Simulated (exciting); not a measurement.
# RbAsF6: the F K edge from the Bethe–Salpeter equation

How far do the exchange and direct terms reshape the F K edge of RbAsF6?

Method: X-ray absorption, core-level Bethe-Salpeter equation, exchange and statically screened direct term, Tamm-Dancoff, all-electron LAPW+lo LDA, in exciting sodium.

**1. Starting point**

It takes space group R-3 (No. 148, trigonal). Conventional cell: a = 7.435 Å, b = 7.435 Å, c = 7.428 Å, α = 90.00°, β = 90.00°, γ = 120.00°. Nearest to Rb lie 12 F at 2.94 to 3.05 Å. As has 6 F at 1.75 Å nearest. Nearest to F lie 1 As at 1.75 Å and 2 Rb at 2.94 to 3.05 Å. Farther neighbours and most contacts between anions are not listed.

Coordinates:

```cif
data_structure
_symmetry_space_group_name_H-M 'P 1'
_symmetry_Int_Tables_number 1
_cell_length_a 4.9554
_cell_length_b 4.9554
_cell_length_c 4.9554
_cell_angle_alpha 97.213
_cell_angle_beta 97.213
_cell_angle_gamma 97.213
_cell_volume 118.53
loop_
_atom_site_label
_atom_site_type_symbol
_atom_site_fract_x
_atom_site_fract_y
_atom_site_fract_z
_atom_site_occupancy
Rb1 Rb 0.50000 0.50000 0.50000 1
As2 As 0.00000 0.00000 0.00000 1
F3 F 0.71201 0.79961 0.07741 1
F4 F 0.92259 0.28799 0.20039 1
F5 F 0.20039 0.92259 0.28799 1
F6 F 0.28799 0.20039 0.92259 1
F7 F 0.79961 0.07741 0.71201 1
F8 F 0.07741 0.71201 0.79961 1
```

Differences between curves are given as r.m.s. difference over r.m.s. height.

**2. The self-consistent potential**

The species files are the program's own, with muffin-tin radii set in the input.

File input.xml:

```
<input>
  <title>RbAsF6</title>
  <structure speciespath="." autormt="false" epslat="1.0e-5">
    <crystal>
      <basevect>7.0249790150 4.0558735253 4.6787359265</basevect>
      <basevect>-7.0249790150 4.0558735253 4.6787359265</basevect>
      <basevect>0.0000000000 -8.1117470506 4.6787359265</basevect>
    </crystal>
    <species speciesfile="Rb.xml" rmt="2.040">
      <atom coord="0.5000000000 0.5000000000 0.5000000000"/>
    </species>
    <species speciesfile="As.xml" rmt="1.855">
      <atom coord="0.0000000000 0.0000000000 0.0000000000"/>
    </species>
    <species speciesfile="F.xml" rmt="1.345">
      <atom coord="0.7120121400 0.7996116400 0.0774148000"/>
      <atom coord="0.9225852000 0.2879878600 0.2003883600"/>
      <atom coord="0.2003883600 0.9225852000 0.2879878600"/>
      <atom coord="0.2879878600 0.2003883600 0.9225852000"/>
      <atom coord="0.7996116400 0.0774148000 0.7120121400"/>
      <atom coord="0.0774148000 0.7120121400 0.7996116400"/>
    </species>
  </structure>
  <groundstate do="fromscratch" xctype="LDA_PW" ngridk="3 3 3" rgkmax="6.5" gmaxvr="14" nempty="8" swidth="0.001" maxscl="100" epsengy="1e-5"/>
</input>
```

Run with:

```sh
OMP_NUM_THREADS=1 mpirun -n 4 exciting
```

Numbers of over 12 decimals in the logs are rounded to 6 here.

The log of the run:

```text
EXCITING SODIUM started
********************************************************************************
* Ground-state run starting from atomic densities                              *
********************************************************************************
+ Starting initialization                                                      +
[... lattice and species ...]
 Spin treatment                             :    spin-unpolarised
 Number of Bravais lattice symmetries       :      12
[...]
+ Self-consistent loop stopped                                                 +
 STATE.OUT is written
********************************************************************************
* Groundstate module stopped                                                   *
********************************************************************************
 Total time spent (seconds)                 :       189.72
- CAUTION! Warnings have been written in file WARNING.OUT !                    -
| EXCITING SODIUM stopped                                                      =
[key lines of the parts left out:]
Total energy                               :     -5832.35977636
Fermi energy                               :         0.04753820
```

Elapsed: 3.2 min, on 4 MPI ranks of Intel Xeon at 2.70GHz, shared host.

The warnings file holds hints only, no warning.

The mesh shows a gap of 5.43 eV. Core levels (Dirac, from the valence top):

```csv
atom,level,energy (eV)
F,1s1/2,-647.5
```

**3. A richer basis for the empty states**

Each species file gets more local orbitals, built from u and its energy derivative at 0.15 Ha and u at 0.9 Ha.

input.xml is that of step 2.

File SPECIES.xml, added lines:

```
<lo l="L">  <!-- L = 0, 1, 2 -->
  <wf matchingOrder="0" trialEnergy="0.1500" searchE="false"/>
  <wf matchingOrder="1" trialEnergy="0.1500" searchE="false"/>
  <wf matchingOrder="0" trialEnergy="0.9000" searchE="false"/>
</lo>
```

Run with:

```sh
OMP_NUM_THREADS=1 mpirun -n 4 exciting
```

The log of the run:

```text
EXCITING SODIUM started
********************************************************************************
* Ground-state run starting from atomic densities                              *
********************************************************************************
+ Starting initialization                                                      +
[... lattice and species ...]
 Spin treatment                             :    spin-unpolarised
 Number of Bravais lattice symmetries       :      12
[...]
+ Self-consistent loop stopped                                                 +
 STATE.OUT is written
********************************************************************************
* Groundstate module stopped                                                   *
********************************************************************************
 Total time spent (seconds)                 :       392.03
- CAUTION! Warnings have been written in file WARNING.OUT !                    -
| EXCITING SODIUM stopped                                                      =
[key lines of the parts left out:]
Total energy                               :     -5832.36368528
Fermi energy                               :         0.04829596
```

Run time: 6.6 min. Hardware: 4 MPI ranks.

Against the first ground state the total energy moves by -13 meV an atom and the gap by 0.01 eV.

**4. Screening, kernels and BSE for F atom 3**

The absorber has 1 As at 1.75 Å (terminal, site symmetry 1).

Changes to input.xml since step 3:

```diff
@@ -23,3 +23,20 @@
   </structure>
-  <groundstate do="fromscratch" xctype="LDA_PW" ngridk="3 3 3" rgkmax="6.5" gmaxvr="14" nempty="8" swidth="0.001" maxscl="100" epsengy="1e-5"/>
+  <groundstate do="skip" xctype="LDA_PW" ngridk="3 3 3" rgkmax="6.5" gmaxvr="14" nempty="8" swidth="0.001" maxscl="100" epsengy="1e-5"/>
+  <xs xstype="BSE" ngridk="3 3 3" ngridq="3 3 3" vkloff="0.097 0.273 0.493" rgkmax="6.5" nempty="49" gqmax="3" lmaxapwwf="5" lmaxemat="2" broad="0.01654" tevout="true">
+    <energywindow intv="23.548 25.165" points="439"/>
+    <screening screentype="full" nempty="78"/>
+    <BSE xas="true" xasspecies="3" xasatom="1" xasedge="K" bsetype="singlet" nstlxas="1 45"/>
+    <qpointset>
+      <qpoint>0 0 0</qpoint>
+    </qpointset>
+    <plan>
+      <doonly task="xsgeneigvec"/>
+      <doonly task="writepmatxs"/>
+      <doonly task="scrgeneigvec"/>
+      <doonly task="scrwritepmat"/>
+      <doonly task="screen"/>
+      <doonly task="scrcoulint"/>
+      <doonly task="exccoulint"/>
+    </plan>
+  </xs>
 </input>
```

File input.xml for the last start (plan only):

```
  <plan>
    <doonly task="bse"/>
  </plan>
```

Run with:

```sh
OMP_NUM_THREADS=1 mpirun -n 4 exciting
OMP_NUM_THREADS=4 exciting
```

The log of the run:

```text
| EXCITING SODIUM started for task xsgeneigvec ( 301)                          =
One-shot GS runs for BSE calculations
One-shot GS runs for k+qmt/2 grids
Info(xsgeneigvec): Generating eigenvectors for Q-point      1
Info(xsgeneigvec): Generation of eigenvectors finished
| EXCITING SODIUM started for task writepmatxs ( 320)                          =
Info(writepmatxs): Momentum matrix elements finished
| EXCITING SODIUM started for task scrgeneigvec ( 401)                         =
One-shot GS runs for BSE calculations
One-shot GS runs for k+qmt/2 grids
[...]
Info(setup_bse_block): Setting up RR part of hamiltonian
Info(setup_bse_block): Singlet spin state
Info(bse): Diagonalizing RR Hamiltonian (TDA)
Info(bse): Invoking Lapack routine ZHEEVR
      2430 eigen solutions found in the interval:
         i1=       1 i2=    2430
Info(bse): Writing excition energies and oscillator strengths to text file.
Info(makespectrum_dist): Making spectrum using formula for coupling with time reversed AR basis.
Info(makespectrum_dist): Using formalism for vanishing momentum transfer.
Info(writederived): Writing quantities derived from the macroscopic dielectric function.
Info(bselauncher): Spectrum finished for iqmt=  1
Info(bselauncher): All done for BSE type singlet
```

Wall time 32 min (4 MPI ranks).

Wall time by task: xsgeneigvec 53 s, writepmatxs 15 s, scrgeneigvec 50 s, scrwritepmat 18 s, screen 6.9 min, scrcoulint 9.9 min, exccoulint 13 min, bse 21 s.

The F K spectrum of F atom 3 (energy from the Kohn–Sham onset, core level to the lowest empty state found on the meshes used, 652.78 eV; the ground-state mesh sets it, and the shifted mesh has its lowest transition 0.23 eV above it; Im ε scaled to the maximum of the singlet run; cut below the end of the band set):

```csv
E (eV),isotropic,ε ⊥ c,ε ∥ c
-7.5,0.02,0.02,0.02
-7.0,0.03,0.03,0.03
-6.5,0.04,0.04,0.04
-6.0,0.06,0.06,0.07
-5.5,0.12,0.11,0.12
-5.0,0.27,0.26,0.28
-4.5,0.75,0.73,0.77
-4.0,0.64,0.63,0.67
-3.5,0.23,0.23,0.24
-3.0,0.11,0.11,0.12
-2.5,0.07,0.07,0.08
-2.0,0.06,0.06,0.06
-1.5,0.06,0.06,0.06
-1.0,0.08,0.08,0.07
-0.5,0.08,0.08,0.08
0.0,0.09,0.09,0.10
0.5,0.14,0.14,0.16
1.0,0.29,0.28,0.32
1.5,0.75,0.70,0.83
2.0,0.93,0.89,1.00
2.5,0.53,0.51,0.57
3.0,0.44,0.39,0.54
3.5,0.44,0.40,0.53
4.0,0.39,0.38,0.42
4.5,0.35,0.36,0.34
5.0,0.29,0.31,0.25
5.5,0.25,0.27,0.20
6.0,0.23,0.27,0.17
6.5,0.25,0.28,0.18
7.0,0.31,0.36,0.20
7.5,0.31,0.36,0.21
8.0,0.25,0.27,0.20
8.5,0.21,0.21,0.21
9.0,0.22,0.21,0.23
9.5,0.19,0.20,0.19
10.0,0.15,0.15,0.15
10.5,0.12,0.12,0.12
11.0,0.10,0.10,0.11
11.5,0.09,0.09,0.09
12.0,0.09,0.09,0.09
12.5,0.10,0.10,0.10
13.0,0.11,0.11,0.12
13.5,0.12,0.11,0.14
14.0,0.13,0.12,0.14
14.5,0.13,0.12,0.14
15.0,0.14,0.13,0.15
15.5,0.14,0.14,0.14
16.0,0.14,0.14,0.13
16.5,0.12,0.12,0.12
17.0,0.11,0.11,0.11
17.5,0.11,0.11,0.11
18.0,0.10,0.10,0.11
18.5,0.10,0.09,0.11
19.0,0.10,0.09,0.12
19.5,0.11,0.10,0.13
20.0,0.12,0.11,0.15
20.5,0.12,0.11,0.13
21.0,0.11,0.11,0.12
21.5,0.11,0.11,0.12
22.0,0.10,0.10,0.11
22.5,0.09,0.08,0.10
```

Maxima (height): -4.3 eV (0.91), 1.8 eV (1.00), 3.2 eV (0.45), 7.2 eV (0.32) and 15.8 eV (0.14).

The Hamiltonian has 2430 rows. The lowest groups of eigenvalues and the brightest ones, on the scale above (the program counts from the shifted mesh's onset, 0.23 eV higher). Core spinors bring spin-forbidden partners, so dark means forbidden by spin or by symmetry, and the shifted mesh splits states that symmetry would keep together:

```csv
energy (eV),states within 10 meV,relative strength
-4.345,1,dark
-4.290,1,1.00
-1.034,2,0.011
-0.886,2,0.0069
-0.860,2,0.0095
-0.675,2,0.0018
1.450,2,0.047
1.748,2,0.81
2.148,1,0.36
3.021,2,0.077
3.047,2,0.055
3.564,2,0.051
```

**5. Independent particles**

Changes to input.xml since step 4:

```diff
@@ -27,3 +27,3 @@
     <screening screentype="full" nempty="78"/>
-    <BSE xas="true" xasspecies="3" xasatom="1" xasedge="K" bsetype="singlet" nstlxas="1 45"/>
+    <BSE xas="true" xasspecies="3" xasatom="1" xasedge="K" bsetype="IP" nstlxas="1 45"/>
     <qpointset>
@@ -32,9 +32,3 @@
     <plan>
-      <doonly task="xsgeneigvec"/>
-      <doonly task="writepmatxs"/>
-      <doonly task="scrgeneigvec"/>
-      <doonly task="scrwritepmat"/>
-      <doonly task="screen"/>
-      <doonly task="scrcoulint"/>
-      <doonly task="exccoulint"/>
+      <doonly task="bse"/>
     </plan>
```

Run with:

```sh
OMP_NUM_THREADS=4 exciting
```

The log of the run:

```text
| EXCITING SODIUM started for task bse ( 445)                                  =
Info(bselauncher): Init time:    1.902798
Info(bselauncher): Setting up and diagonalizing BSE Hamiltonian.
Info(bselauncher): Using momentum transfer vectors from list :   1 to  1
Info(bselauncher): Distributing qmt-points over   1 processes.
Info(bselauncher): BSE type: IP
Info(bselauncher): Momentum transfer list index: iqmt=  1
Info(bselauncher): Momentum transfer: vqmtl=   0.000   0.000   0.000
Info(bse): Inspecting occupations...
Info(setranges_modxs): Number of non-reduced k-points:       27
[...]
highest unoccupied state:  78
  Opening gap with a scissor of:      0.000/H      0.000/eV
Info(select_transitions): Number of participating transitions:    2430
Info(bse): Selecting transitions...
Info(bse):bsegap (eV):   653.007375
Info(bse): IP requested, nothing much to do
Info(bse): Writing excition energies and oscillator strengths to text file.
Info(makespectrum_dist): Making spectrum using formula for coupling with time reversed AR basis.
Info(makespectrum_dist): Using formalism for vanishing momentum transfer.
Info(writederived): Writing quantities derived from the macroscopic dielectric function.
Info(bselauncher): Spectrum finished for iqmt=  1
Info(bselauncher): All done for BSE type IP
```

The job ended after 4.5 s (4 threads).

Maxima (height): 0.8 eV (0.46), 7.9 eV (0.61), 9.9 eV (0.32), 11.7 eV (0.37) and 17.8 eV (0.20); 1 lower ones aren't listed. The spectrum differs from the singlet run by 89 % r.m.s. Moving the earlier curve by +5.0 eV leaves 40 %. The highest maximum lies at 7.9 eV (0.61), against 1.8 eV (1.00).

**6. Exchange alone**

Changes to input.xml since step 5:

```diff
@@ -27,3 +27,3 @@
     <screening screentype="full" nempty="78"/>
-    <BSE xas="true" xasspecies="3" xasatom="1" xasedge="K" bsetype="IP" nstlxas="1 45"/>
+    <BSE xas="true" xasspecies="3" xasatom="1" xasedge="K" bsetype="RPA" nstlxas="1 45"/>
     <qpointset>
```

Run with:

```sh
OMP_NUM_THREADS=4 exciting
```

The log of the run:

```text
| EXCITING SODIUM started for task bse ( 445)                                  =
Info(bselauncher): Init time:    1.608236
Info(bselauncher): Setting up and diagonalizing BSE Hamiltonian.
Info(bselauncher): Using momentum transfer vectors from list :   1 to  1
Info(bselauncher): Distributing qmt-points over   1 processes.
Info(bselauncher): BSE type: RPA
Info(bselauncher): Momentum transfer list index: iqmt=  1
Info(bselauncher): Momentum transfer: vqmtl=   0.000   0.000   0.000
Info(bse): Inspecting occupations...
Info(setranges_modxs): Number of non-reduced k-points:       27
[...]
Info(setup_bse_block): Setting up RR part of hamiltonian
Info(setup_bse_block): Using RPA approximation
Info(bse): Diagonalizing RR Hamiltonian (TDA)
Info(bse): Invoking Lapack routine ZHEEVR
      2430 eigen solutions found in the interval:
         i1=       1 i2=    2430
Info(bse): Writing excition energies and oscillator strengths to text file.
Info(makespectrum_dist): Making spectrum using formula for coupling with time reversed AR basis.
Info(makespectrum_dist): Using formalism for vanishing momentum transfer.
Info(writederived): Writing quantities derived from the macroscopic dielectric function.
Info(bselauncher): Spectrum finished for iqmt=  1
Info(bselauncher): All done for BSE type RPA
```

Elapsed: 20 s, on 4 threads.

Maxima (height): 0.8 eV (0.45), 7.9 eV (0.61), 9.9 eV (0.32), 11.7 eV (0.37) and 17.8 eV (0.21); 1 lower ones aren't listed. Against the independent-particle run the r.m.s. difference is 2 %.

**7. Broadening**

Changed against the first singlet run: half width (eV) from 0.45 to 0.11.

Changes to input.xml since step 6:

```diff
@@ -24,6 +24,6 @@
   <groundstate do="skip" xctype="LDA_PW" ngridk="3 3 3" rgkmax="6.5" gmaxvr="14" nempty="8" swidth="0.001" maxscl="100" epsengy="1e-5"/>
-  <xs xstype="BSE" ngridk="3 3 3" ngridq="3 3 3" vkloff="0.097 0.273 0.493" rgkmax="6.5" nempty="49" gqmax="3" lmaxapwwf="5" lmaxemat="2" broad="0.01654" tevout="true">
-    <energywindow intv="23.548 25.165" points="439"/>
+  <xs xstype="BSE" ngridk="3 3 3" ngridq="3 3 3" vkloff="0.097 0.273 0.493" rgkmax="6.5" nempty="49" gqmax="3" lmaxapwwf="5" lmaxemat="2" broad="0.00404" tevout="true">
+    <energywindow intv="23.548 25.165" points="1199"/>
     <screening screentype="full" nempty="78"/>
-    <BSE xas="true" xasspecies="3" xasatom="1" xasedge="K" bsetype="RPA" nstlxas="1 45"/>
+    <BSE xas="true" xasspecies="3" xasatom="1" xasedge="K" bsetype="singlet" nstlxas="1 45"/>
     <qpointset>
```

Run with:

```sh
OMP_NUM_THREADS=4 exciting
```

The log of the run:

```text
| EXCITING SODIUM started for task bse ( 445)                                  =
Info(bselauncher): Init time:    1.558567
Info(bselauncher): Setting up and diagonalizing BSE Hamiltonian.
Info(bselauncher): Using momentum transfer vectors from list :   1 to  1
Info(bselauncher): Distributing qmt-points over   1 processes.
Info(bselauncher): BSE type: singlet
Info(bselauncher): Momentum transfer list index: iqmt=  1
Info(bselauncher): Momentum transfer: vqmtl=   0.000   0.000   0.000
Info(bse): Inspecting occupations...
[...]
Info(setup_bse_block): Setting up RR part of hamiltonian
Info(setup_bse_block): Singlet spin state
Info(bse): Diagonalizing RR Hamiltonian (TDA)
Info(bse): Invoking Lapack routine ZHEEVR
      2430 eigen solutions found in the interval:
         i1=       1 i2=    2430
Info(bse): Writing excition energies and oscillator strengths to text file.
Info(makespectrum_dist): Making spectrum using formula for coupling with time reversed AR basis.
Info(makespectrum_dist): Using formalism for vanishing momentum transfer.
Info(writederived): Writing quantities derived from the macroscopic dielectric function.
Info(bselauncher): Spectrum finished for iqmt=  1
Info(bselauncher): All done for BSE type singlet
```

Run time: 20 s. Hardware: 4 threads.

Against the singlet run the r.m.s. difference is 87 %. The highest maximum lies at -4.3 eV (3.66), against 1.8 eV (1.00). Only the width of each line changes; the area stays. A table step wider than the lines misses their tops.

```csv
E (eV),first run,this run
-7.0,0.03,0.01
-6.0,0.06,0.02
-5.0,0.27,0.09
-4.0,0.64,0.46
-3.0,0.11,0.03
-2.0,0.06,0.01
-1.0,0.08,0.08
0.0,0.09,0.03
1.0,0.29,0.09
2.0,0.93,0.99
3.0,0.44,0.57
4.0,0.39,0.35
5.0,0.29,0.26
6.0,0.23,0.23
7.0,0.31,0.36
8.0,0.25,0.24
9.0,0.22,0.25
10.0,0.15,0.14
11.0,0.10,0.08
12.0,0.09,0.08
13.0,0.11,0.10
14.0,0.13,0.13
15.0,0.14,0.15
16.0,0.14,0.15
17.0,0.11,0.09
18.0,0.10,0.09
19.0,0.10,0.08
20.0,0.12,0.14
21.0,0.11,0.11
22.0,0.10,0.11
```

**8. Local-field cutoff**

Changed against the first singlet run: cutoff of the kernels (bohr⁻¹) from 3 to 1.5.

Changes to input.xml since step 7:

```diff
@@ -24,4 +24,4 @@
   <groundstate do="skip" xctype="LDA_PW" ngridk="3 3 3" rgkmax="6.5" gmaxvr="14" nempty="8" swidth="0.001" maxscl="100" epsengy="1e-5"/>
-  <xs xstype="BSE" ngridk="3 3 3" ngridq="3 3 3" vkloff="0.097 0.273 0.493" rgkmax="6.5" nempty="49" gqmax="3" lmaxapwwf="5" lmaxemat="2" broad="0.00404" tevout="true">
-    <energywindow intv="23.548 25.165" points="1199"/>
+  <xs xstype="BSE" ngridk="3 3 3" ngridq="3 3 3" vkloff="0.097 0.273 0.493" rgkmax="6.5" nempty="49" gqmax="1.5" lmaxapwwf="5" lmaxemat="2" broad="0.01654" tevout="true">
+    <energywindow intv="23.548 25.165" points="439"/>
     <screening screentype="full" nempty="78"/>
@@ -32,3 +32,6 @@
     <plan>
-      <doonly task="bse"/>
+      <doonly task="xsgeneigvec"/>
+      <doonly task="screen"/>
+      <doonly task="scrcoulint"/>
+      <doonly task="exccoulint"/>
     </plan>
```

File input.xml for the last start (plan only):

```
  <plan>
    <doonly task="bse"/>
  </plan>
```

Run with:

```sh
OMP_NUM_THREADS=1 mpirun -n 4 exciting
OMP_NUM_THREADS=4 exciting
```

The log of the run:

```text
| EXCITING SODIUM started for task xsgeneigvec ( 301)                          =
One-shot GS runs for BSE calculations
One-shot GS runs for k+qmt/2 grids
Info(xsgeneigvec): Generating eigenvectors for Q-point      1
Info(xsgeneigvec): Generation of eigenvectors finished
| EXCITING SODIUM started for task screen ( 430)                               =
Info(screenlauncher): Calculating screening for unshifted q-grid.
Info(screenlauncher): Number of q points:       6
Info(screenlauncher): lowest (partially)  unoccupied state:     34
[...]
Info(setup_bse_block): Setting up RR part of hamiltonian
Info(setup_bse_block): Singlet spin state
Info(bse): Diagonalizing RR Hamiltonian (TDA)
Info(bse): Invoking Lapack routine ZHEEVR
      2430 eigen solutions found in the interval:
         i1=       1 i2=    2430
Info(bse): Writing excition energies and oscillator strengths to text file.
Info(makespectrum_dist): Making spectrum using formula for coupling with time reversed AR basis.
Info(makespectrum_dist): Using formalism for vanishing momentum transfer.
Info(writederived): Writing quantities derived from the macroscopic dielectric function.
Info(bselauncher): Spectrum finished for iqmt=  1
Info(bselauncher): All done for BSE type singlet
```

It took 12 min on 4 MPI ranks.

These settings are cheaper. Against the singlet run the r.m.s. difference is 17 %. Moving the earlier curve by +0.2 eV leaves 9 %. The first bright state moves from -4.29 to -4.08 eV. The kernels miss the short-range part of the Coulomb interaction, its components above their cutoff.

```csv
E (eV),first run,this run
-7.0,0.03,0.03
-6.0,0.06,0.05
-5.0,0.27,0.17
-4.0,0.64,0.84
-3.0,0.11,0.14
-2.0,0.06,0.06
-1.0,0.08,0.08
0.0,0.09,0.09
1.0,0.29,0.24
2.0,0.93,0.95
3.0,0.44,0.47
4.0,0.39,0.43
5.0,0.29,0.31
6.0,0.23,0.24
7.0,0.31,0.31
8.0,0.25,0.26
9.0,0.22,0.22
10.0,0.15,0.15
11.0,0.10,0.10
12.0,0.09,0.09
13.0,0.11,0.11
14.0,0.13,0.13
15.0,0.14,0.14
16.0,0.14,0.14
17.0,0.11,0.11
18.0,0.10,0.10
19.0,0.10,0.10
20.0,0.12,0.12
21.0,0.11,0.11
22.0,0.10,0.10
```

[end of part 1 of 2]

[Banner, clock and machine lines of the logs are left out without a mark of their own.]

[Logs are printed without paths, hosts, clocks, repeated set-up lines and the standing remarks that a program may print on its own settings, such as how far it seeks lower states.]

[Hosts, paths, dates, database ids (printed as entryN), source tags and the programs' standing remarks are cut or masked in the printed files.]
